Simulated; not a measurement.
## Simulated STM of Au(322)

Wanted: filled- and empty-state images of Au(322).

Method: plane-wave DFT, PBE, built-in PAW, in the first sound run; inputs show where later runs differ.

Most raw output is cut from this account.

## (1) Starting point

The cell holds 19 atoms: 19 Au. Cell: a = 2.885 Å, b = 11.895 Å, c = 25.906 Å, α = 90.0°, β = 90.0°, γ = 90.0°. Vacuum lies along c.

## (2) Relaxing the slab

The structure is relaxed first, because levels and dipoles at a surface follow the positions of the outer atoms.

File input.yaml:

```yaml
crystal:
  lattice:
    - [2.88499567, 0.0, 0.0]
    - [0.0, 11.89514187, 0.0]
    - [0.0, 0.0, 25.9059081513]
  atoms:
    - { symbol: Au, position: [0.5, 0.38235294, 0.3281104816] }
    - { symbol: Au, position: [0.0, 0.17647059, 0.347209317] }
    - { symbol: Au, position: [0.5, 0.97058824, 0.3663081524] }
    - { symbol: Au, position: [0.0, 0.76470588, 0.3854069877] }
    - { symbol: Au, position: [0.5, 0.55882353, 0.4045058231] }
    - { symbol: Au, position: [0.0, 0.35294118, 0.4236046585] }
    - { symbol: Au, position: [0.5, 0.14705882, 0.4427034939] }
    - { symbol: Au, position: [0.0, 0.94117647, 0.4618023292] }
    - { symbol: Au, position: [0.5, 0.73529412, 0.4809011646] }
    - { symbol: Au, position: [0.0, 0.52941176, 0.5] }
    - { symbol: Au, position: [0.5, 0.32352941, 0.5190988354] }
    - { symbol: Au, position: [0.0, 0.11764706, 0.5381976708] }
    - { symbol: Au, position: [0.5, 0.91176471, 0.5572965061] }
    - { symbol: Au, position: [0.0, 0.70588235, 0.5763953415] }
    - { symbol: Au, position: [0.5, 0.5, 0.5954941769] }
    - { symbol: Au, position: [0.0, 0.29411765, 0.6145930123] }
    - { symbol: Au, position: [0.5, 0.08823529, 0.6336918476] }
    - { symbol: Au, position: [0.0, 0.88235294, 0.652790683] }
    - { symbol: Au, position: [0.5, 0.67647059, 0.6718895184] }
kpoints:
  mp_grid: { grid: [10, 3, 1] }
hamiltonian:
  xc: pbe
scf:
  occupations: { method: fermi_dirac, width: 0.1 }
  convergence: { dr2_threshold: 1.0e-08 }
efield:
  axis: 3
  dipole_correction: true
  ramp_position: 0.97
  ramp_width: 0.06
relax:
  f_tol: 0.015
  max_steps: 90
  constraints: [{ sites: [0, 1, 2, 3, 4, 5] }]
output:
  write_potential: true
  write_density: true
  volumetric_format: npy
```

Launch:

```bash
$ dft run input.yaml --threads 4 --pin off --max-ram 12288MiB --backend cpu --events-out ev --progress --plain --runs-dir out
```

Wall time 3.3 min (4 threads of Intel Xeon Platinum 8559C (Emerald Rapids), shared host); peak memory 4.1 GiB.

Relaxation path:

```csv
step,energy less that of the first step (eV),largest force component (eV/Å)
1,0.0000,0.6564
2,-0.2378,0.2659
3,-0.3711,0.0983
4,-0.3936,0.0379
5,-0.3958,0.0079
```

Forces are held to the 2 operations that the run works with; a distortion that breaks them can't arise in this run.

The atoms that moved most (Å):

```csv
atom,dx,dy,dz,length
Au15,0.000,-0.176,0.463,0.495
Au18,0.000,0.044,0.401,0.403
Au16,0.000,-0.125,0.382,0.402
Au17,0.000,-0.046,0.396,0.399
Au13,0.000,-0.141,0.231,0.271
Au14,0.000,-0.210,0.169,0.270
Au12,0.000,-0.101,0.229,0.251
Au11,0.000,-0.077,0.201,0.215
```

Numbers from this step:

| Property | Result |
| --- | --- |
| energy at zero smearing | -249833.8529 eV |
| work function, upper face | 5.170 eV |
| work function, lower face | 5.121 eV |
| dipole along the normal | -0.009424 e·Å |
| step between the vacuum levels | 0.04969 eV |

The relaxation took 5 steps and lowered the energy by 0.40 eV; the largest force on the free atoms ends at 0.0079 eV/Å.

The work function of the upper face is 5.17 eV.

## (3) Images and spectra

This step: plane-wave DFT, PBE, built-in PAW; Tersoff-Hamann images.

In the Tersoff-Hamann model the current follows the density of the states between the Fermi level and the bias, at the tip's place. That density is a faint tail, so the mesh is dense, empty bands are added and converged tightly, and narrow windows give the spectrum.

File input.yaml:

```yaml
crystal:
  lattice:
    - [2.88499567, 0.0, 0.0]
    - [0.0, 11.89514187, 0.0]
    - [0.0, 0.0, 25.9059081513]
  atoms:
    - { symbol: Au, position: [0.5, 0.38235294, 0.3281104816] }
    - { symbol: Au, position: [0.0, 0.17647059, 0.347209317] }
    - { symbol: Au, position: [0.5, 0.97058824, 0.3663081524] }
    - { symbol: Au, position: [0.0, 0.76470588, 0.3854069877] }
    - { symbol: Au, position: [0.5, 0.55882353, 0.4045058231] }
    - { symbol: Au, position: [0.0, 0.35294118, 0.4236046585] }
    - { symbol: Au, position: [0.5, 0.1457645005, 0.4483542155] }
    - { symbol: Au, position: [0.0, 0.9369085362, 0.4677076144] }
    - { symbol: Au, position: [0.5, 0.7270167082, 0.4857586935] }
    - { symbol: Au, position: [0.0, 0.5184441459, 0.5055434845] }
    - { symbol: Au, position: [0.5, 0.3170519672, 0.5268450366] }
    - { symbol: Au, position: [0.0, 0.1091177738, 0.5470391776] }
    - { symbol: Au, position: [0.5, 0.8999410378, 0.5662235074] }
    - { symbol: Au, position: [0.0, 0.6882112492, 0.5829058331] }
    - { symbol: Au, position: [0.5, 0.4852222702, 0.613357499] }
    - { symbol: Au, position: [0.0, 0.2835764439, 0.6293368421] }
    - { symbol: Au, position: [0.5, 0.0843389499, 0.6489959808] }
    - { symbol: Au, position: [0.0, 0.8860359135, 0.6682599064] }
    - { symbol: Au, position: [0.5, 0.6823050676, 0.6782932622] }
kpoints:
  mp_grid: { grid: [20, 6, 1] }
hamiltonian:
  xc: pbe
scf:
  occupations: { method: fermi_dirac, width: 0.05 }
  convergence: { dr2_threshold: 1.0e-09 }
  n_extra_bands: 36
efield:
  axis: 3
  dipole_correction: true
  ramp_position: 0.97
  ramp_width: 0.06
output:
  band_densities:
    - { e_range: [-0.3, 0] }
    - { e_range: [-1.0, 0] }
    - { e_range: [-2.0, 0] }
    - { e_range: [0, 0.3] }
    - { e_range: [0, 1.0] }
    - { e_range: [0, 2.0] }
    - { e_range: [-2.0, -1.8] }
    - { e_range: [-1.8, -1.6] }
    - { e_range: [-1.6, -1.4] }
    - { e_range: [-1.4, -1.2] }
    - { e_range: [-1.2, -1.0] }
    - { e_range: [-1.0, -0.8] }
    - { e_range: [-0.8, -0.6] }
    - { e_range: [-0.6, -0.4] }
    - { e_range: [-0.4, -0.2] }
    - { e_range: [-0.2, 0.0] }
    - { e_range: [0.0, 0.2] }
    - { e_range: [0.2, 0.4] }
    - { e_range: [0.4, 0.6] }
    - { e_range: [0.6, 0.8] }
    - { e_range: [0.8, 1.0] }
    - { e_range: [1.0, 1.2] }
    - { e_range: [1.2, 1.4] }
    - { e_range: [1.4, 1.6] }
    - { e_range: [1.6, 1.8] }
    - { e_range: [1.8, 2.0] }
  band_residual_tolerance: 0.0001
  dos: { projected: true, e_range: [-5, 4] }
  write_potential: true
  write_density: true
  volumetric_format: npy
```

Elapsed: 3.8 min, on 4 threads; peak memory 9.5 GiB.

This step gave:

```yaml
energy_at_zero_smearing: -249833.9182 eV
work_function_upper_face: 5.189 eV
work_function_lower_face: 5.135 eV
dipole_along_the_normal: -0.01024 e·Å
decay_constant_at_minus_0p3_v: 1.238 Å⁻¹
decay_constant_at_minus_1_v: 1.257 Å⁻¹
decay_constant_at_minus_2_v: 1.301 Å⁻¹
decay_constant_at_plus_0p3_v: 1.190 Å⁻¹
decay_constant_at_plus_1_v: 1.154 Å⁻¹
decay_constant_at_plus_2_v: 1.090 Å⁻¹
step_between_the_vacuum_levels: 0.05397 eV
```

Tip height over the top atom over a1 and a2. Constant current at the density 1.209e-05 e/Å^3, sample bias +0.3 V.

Values in Å, 12 rows by 16 columns, each cell a mean:
```
3.58 3.58 3.58 3.57 3.57 3.57 3.56 3.56 3.56 3.56 3.56 3.57 3.57 3.57 3.58 3.58
3.74 3.74 3.74 3.73 3.73 3.73 3.73 3.73 3.73 3.73 3.73 3.73 3.73 3.73 3.74 3.74
3.84 3.84 3.85 3.85 3.85 3.85 3.85 3.86 3.86 3.86 3.85 3.85 3.85 3.85 3.85 3.84
3.87 3.87 3.88 3.88 3.89 3.89 3.89 3.90 3.90 3.90 3.89 3.89 3.88 3.88 3.87 3.87
3.71 3.71 3.71 3.72 3.72 3.73 3.73 3.74 3.74 3.74 3.73 3.73 3.72 3.72 3.71 3.71
3.27 3.28 3.28 3.29 3.30 3.30 3.31 3.31 3.31 3.31 3.31 3.30 3.29 3.29 3.28 3.28
2.64 2.64 2.65 2.65 2.66 2.66 2.67 2.67 2.67 2.67 2.67 2.66 2.66 2.65 2.65 2.64
2.41 2.41 2.41 2.41 2.40 2.40 2.40 2.40 2.40 2.40 2.40 2.40 2.40 2.41 2.41 2.41
2.54 2.54 2.54 2.53 2.53 2.53 2.53 2.53 2.53 2.53 2.53 2.53 2.53 2.53 2.54 2.54
2.79 2.79 2.79 2.79 2.80 2.80 2.80 2.81 2.81 2.80 2.80 2.80 2.80 2.79 2.79 2.79
3.09 3.09 3.09 3.09 3.10 3.10 3.10 3.10 3.10 3.10 3.10 3.10 3.10 3.09 3.09 3.09
3.37 3.37 3.37 3.37 3.37 3.37 3.36 3.36 3.36 3.36 3.36 3.37 3.37 3.37 3.37 3.37
```
Columns: a1 from 0 to 0.95; rows upwards: a2 from 0 to 0.975.

Tip height over the top atom over a1 and a2. Constant current at the density 4.862e-05 e/Å^3, sample bias +1 V.

Ten even steps from '0' (2.46 Å) to '9' (3.92 Å):
```
66666666666666666666
77777777777777777777
88887777777777777888
88888888888888888888
88888888888888888888
99999999999999999999
99999999999999999999
99999999999999999999
99999999999999999999
99999999999999999999
88888888888888888888
77777777777777777777
55555555555555555555
33333333333333333333
11111111111111111111
00000000000000000000
00000000000000000000
00000000000000000000
11111100000000011111
11111111111111111111
22222222222222222222
33333333333333333333
44444444444444444444
44444444444444444444
55555555555555555555
55555555555555555555
66666666666666666666
```
Columns: a1 from 0 to 0.95; rows upwards: a2 from 0 to 0.975.

Tip height over the top atom over a1 and a2. Constant current at the density 1.184e-04 e/Å^3, sample bias +2 V.

Values in Å, 12 rows by 16 columns, each cell a mean:
```
3.49 3.49 3.49 3.48 3.48 3.47 3.47 3.47 3.47 3.47 3.47 3.48 3.48 3.49 3.49 3.49
3.66 3.65 3.65 3.65 3.65 3.65 3.64 3.64 3.64 3.64 3.64 3.65 3.65 3.65 3.65 3.65
3.81 3.81 3.81 3.82 3.82 3.82 3.83 3.83 3.83 3.83 3.83 3.82 3.82 3.82 3.81 3.81
3.91 3.91 3.91 3.92 3.92 3.93 3.93 3.93 3.94 3.93 3.93 3.93 3.92 3.92 3.91 3.91
3.80 3.80 3.81 3.81 3.82 3.82 3.83 3.83 3.83 3.83 3.83 3.82 3.82 3.81 3.81 3.80
3.42 3.42 3.43 3.43 3.44 3.44 3.45 3.45 3.45 3.45 3.45 3.44 3.44 3.43 3.43 3.42
2.81 2.81 2.81 2.82 2.82 2.83 2.83 2.84 2.84 2.83 2.83 2.83 2.82 2.82 2.81 2.81
2.54 2.54 2.54 2.54 2.54 2.53 2.53 2.53 2.53 2.53 2.53 2.53 2.54 2.54 2.54 2.54
2.68 2.68 2.68 2.68 2.68 2.68 2.68 2.68 2.68 2.68 2.68 2.68 2.68 2.68 2.68 2.68
2.88 2.88 2.89 2.89 2.89 2.90 2.90 2.90 2.90 2.90 2.90 2.90 2.89 2.89 2.89 2.88
3.09 3.09 3.09 3.09 3.10 3.10 3.10 3.11 3.11 3.11 3.10 3.10 3.10 3.09 3.09 3.09
3.31 3.30 3.30 3.30 3.30 3.30 3.30 3.30 3.30 3.30 3.30 3.30 3.30 3.30 3.30 3.31
```
Columns: a1 from 0 to 0.95; rows upwards: a2 from 0 to 0.975.

Tip height over the top atom over a1 and a2. Constant current at the density 2.319e-05 e/Å^3, sample bias -1 V.

Values in Å, 12 rows by 16 columns, each cell a mean:
```
3.56 3.56 3.56 3.55 3.55 3.54 3.54 3.54 3.54 3.54 3.54 3.54 3.55 3.55 3.56 3.56
3.72 3.72 3.71 3.71 3.71 3.71 3.70 3.70 3.70 3.70 3.70 3.71 3.71 3.71 3.71 3.72
3.82 3.82 3.82 3.82 3.82 3.82 3.83 3.83 3.83 3.83 3.83 3.82 3.82 3.82 3.82 3.82
3.84 3.84 3.85 3.85 3.86 3.86 3.87 3.87 3.87 3.87 3.87 3.86 3.86 3.85 3.85 3.84
3.69 3.69 3.70 3.70 3.71 3.72 3.72 3.72 3.72 3.72 3.72 3.71 3.71 3.70 3.69 3.69
3.30 3.31 3.31 3.32 3.32 3.33 3.34 3.34 3.34 3.34 3.33 3.33 3.32 3.32 3.31 3.31
2.81 2.81 2.81 2.81 2.82 2.82 2.82 2.83 2.83 2.83 2.82 2.82 2.82 2.81 2.81 2.81
2.66 2.66 2.66 2.66 2.65 2.65 2.65 2.65 2.65 2.65 2.65 2.65 2.65 2.66 2.66 2.66
2.78 2.78 2.78 2.78 2.78 2.78 2.77 2.77 2.77 2.77 2.78 2.78 2.78 2.78 2.78 2.78
2.94 2.94 2.94 2.95 2.95 2.95 2.95 2.96 2.96 2.95 2.95 2.95 2.95 2.95 2.94 2.94
3.13 3.13 3.13 3.13 3.14 3.14 3.14 3.14 3.14 3.14 3.14 3.14 3.14 3.13 3.13 3.13
3.36 3.36 3.36 3.35 3.35 3.35 3.35 3.35 3.35 3.35 3.35 3.35 3.35 3.36 3.36 3.36
```
Columns: a1 from 0 to 0.95; rows upwards: a2 from 0 to 0.975.

Density over a1 and a2. Constant height 3.5 Å over the top atom, sample bias +1 V.

Values in units of 1e-4 e/Å³, 12 rows by 16 columns, each cell a mean:
```
0.5 0.5 0.5 0.5 0.5 0.5 0.5 0.5 0.5 0.5 0.5 0.5 0.5 0.5 0.5 0.5
0.8 0.8 0.8 0.8 0.8 0.8 0.8 0.7 0.7 0.8 0.8 0.8 0.8 0.8 0.8 0.8
1.1 1.1 1.1 1.1 1.1 1.1 1.1 1.1 1.1 1.1 1.1 1.1 1.1 1.1 1.1 1.1
1.2 1.2 1.2 1.2 1.3 1.3 1.3 1.3 1.3 1.3 1.3 1.3 1.3 1.2 1.2 1.2
0.8 0.8 0.8 0.9 0.9 0.9 0.9 0.9 0.9 0.9 0.9 0.9 0.9 0.9 0.8 0.8
0.3 0.3 0.4 0.4 0.4 0.4 0.4 0.4 0.4 0.4 0.4 0.4 0.4 0.4 0.3 0.3
0.1 0.1 0.1 0.1 0.1 0.1 0.1 0.1 0.1 0.1 0.1 0.1 0.1 0.1 0.1 0.1
0.1 0.1 0.1 0.1 0.1 0.1 0.1 0.1 0.1 0.1 0.1 0.1 0.1 0.1 0.1 0.1
0.1 0.1 0.1 0.1 0.1 0.1 0.1 0.1 0.1 0.1 0.1 0.1 0.1 0.1 0.1 0.1
0.1 0.1 0.1 0.1 0.1 0.1 0.1 0.1 0.1 0.1 0.1 0.1 0.1 0.1 0.1 0.1
0.2 0.2 0.2 0.2 0.2 0.2 0.2 0.2 0.2 0.2 0.2 0.2 0.2 0.2 0.2 0.2
0.4 0.4 0.3 0.3 0.3 0.3 0.3 0.3 0.3 0.3 0.3 0.3 0.3 0.3 0.3 0.4
```
Columns: a1 from 0 to 0.95; rows upwards: a2 from 0 to 0.975.

Local density of states 4 A over the top atom against energy, zero at the Fermi level; values in e/(Å³ eV):

```csv
energy (eV),mean over the cell,over Au (atom 19)
-1.90,4.0e-6,1.3e-5
-1.70,3.2e-6,1.0e-5
-1.50,2.6e-6,7.2e-6
-1.30,2.8e-6,7.9e-6
-1.10,3.3e-6,8.0e-6
-0.90,5.3e-6,1.2e-5
-0.70,4.2e-6,1.1e-5
-0.50,7.7e-6,1.8e-5
-0.30,6.8e-6,1.7e-5
-0.10,9.2e-6,2.3e-5
0.10,1.1e-5,2.7e-5
0.30,1.6e-5,3.7e-5
0.50,1.3e-5,3.7e-5
0.70,1.9e-5,4.5e-5
0.90,1.9e-5,4.8e-5
1.10,1.1e-5,3.0e-5
1.30,3.6e-5,1.0e-4
1.50,2.1e-5,5.6e-5
1.70,3.0e-5,7.6e-5
1.90,2.5e-5,6.2e-5
```

States from 0 to 0.3 eV. Planar mean of the window's density against height over the top atom:

```csv
height over the top atom (Å),planar mean of the window's density (e/Å³)
1.50,9.6e-4
1.75,5.9e-4
2.00,3.5e-4
2.25,2.1e-4
2.50,1.2e-4
2.75,6.8e-5
3.00,3.9e-5
3.25,2.2e-5
3.50,1.2e-5
3.75,6.7e-6
4.00,3.7e-6
4.25,2.0e-6
4.50,1.1e-6
4.75,6.1e-7
5.00,3.3e-7
5.25,1.8e-7
5.50,9.9e-8
5.75,5.4e-8
6.00,3.0e-8
6.25,1.6e-8
6.50,9.0e-9
6.75,4.9e-9
```

Projected DOS per atom over height of the atomic layer and energy from the Fermi level. Layers: Au Au Au Au Au Au Au Au Au Au Au Au Au2 Au2 Au Au2 from below.

Ten even steps from '0' (0.11 states/eV) to '9' (3.50 states/eV), each cell a mean:
```
0000000000000000
0000000000000000
0000000000000000
0000000000000000
0000000000000000
0000000000000000
0000000000000000
0000000000000000
0000000000000000
0000000000000000
0000000000000000
0000000000000000
0000000000000000
2222211111111222
9766677767677667
9889756546555889
7787644555555778
8687655555555787
7677654455554666
7777767666666776
5655756666666655
3445556676776545
```
Columns: height of the atomic layer (Å) from 8.5 to 17.4 (not evenly spaced); rows upwards: energy from the Fermi level (eV) from -4.97 to 3.92.

Band density in the cb plane at fractional x = 0.500, with atoms of Au within 0.2 Å of it.

Ten steps, logarithmic in the rise over the least value, from '0' (0.00 × 1e-2 Å⁻³) to '9' (4.18 × 1e-2 Å⁻³), each cell a mean:
```
00134677997433444433456654444444432100000000
00124567986433444434568876444555432110000000
00123455665433444435789876444555443210000000
00012344554433344434567755444555443210000000
00012344555433456654445544333444443210000000
00012344555544568876433443323455554311000000
00011234555444689986434443324688665321000000
00001234455444567865334443336898765321000000
00001234455655445543333443334687664321000000
00011234557876433443333344444566543210000000
00112334568975433444333356665544332100000000
01234444567775333444433358876543211000000000
12456665445554333344433468965543110000000000
23566776433443333344444467765432110000000000
24577897533344333456665445555432110000000000
23567886423344333578886544455432110000000000
13455654323344334689976544555443210000000000
12344444333344444567765434555443210000000000
11234455443445655444544334455443211000000000
01234555544557877544444333455554321000000000
01234455444578987544444433578766431100000000
01233444444466765434444433689876532100000000
01123455654344544333444433579966432100000000
01134567986333443333344443357754432100000000
```
Columns run along c (16.0 Å, from fractional 0.25 to 0.87 of the cell), rows up along b (11.9 Å). Atoms in or near the plane, at fractional coordinates: Au at (0.33, 0.38), Au at (0.37, 0.97), Au at (0.40, 0.56), Au at (0.45, 0.15), Au at (0.49, 0.73), Au at (0.53, 0.32), Au at (0.57, 0.90), Au at (0.61, 0.49), Au at (0.65, 0.08), Au at (0.68, 0.68).

Band density in the cb plane at fractional x = 0.500, with atoms of Au within 0.2 Å of it.

Ten steps, logarithmic in the rise over the least value, from '0' (0.00 Å⁻³) to '9' (0.11 Å⁻³), each cell a mean:
```
00134678998533444434467764444544432100000000
00134677986434444444679876444454432210000000
00123456665433444445789976444555443210000000
00112345554433444444568765434455443210000000
00012344554433456665445554333445543210000000
00012344555444678986444443323466654321000000
00011234554444689987444444335798775421000000
00001234444444578875434444347998876421000000
00001234456665445554333444335787765321000000
00011234568986444444333445545666654210000000
01122344678986434444433467765555432100000000
11234455578875434444433468986543321000000000
13456665455654433444433579976543210000000000
24577787534444333344444567876542110000000000
24678998633444433457765455555432110000000000
24677887533444434679987544444443210000000000
23456665323444444689987544455543210000000000
12344444333344444568876434455543211000000000
12234444433456665445554333455544321000000000
11234455444567987544444333455554321000000000
01234444444578987544444433578766432100000000
01234444444467876444444433689877532100000000
01123456664345554333444433689976532100000000
01134567986433444333444443457765432100000000
```
Columns run along c (16.0 Å, from fractional 0.25 to 0.87 of the cell), rows up along b (11.9 Å). Atoms in or near the plane, at fractional coordinates: Au at (0.33, 0.38), Au at (0.37, 0.97), Au at (0.40, 0.56), Au at (0.45, 0.15), Au at (0.49, 0.73), Au at (0.53, 0.32), Au at (0.57, 0.90), Au at (0.61, 0.49), Au at (0.65, 0.08), Au at (0.68, 0.68).

[end of part 1 of 2]

[Logs are printed without paths, hosts, clocks, repeated set-up lines and the standing remarks that a program may print on its own settings, such as how far it seeks lower states.]

[Hosts, paths, dates, database ids (printed as entryN), source tags and the programs' standing remarks are cut or masked in the printed files.]
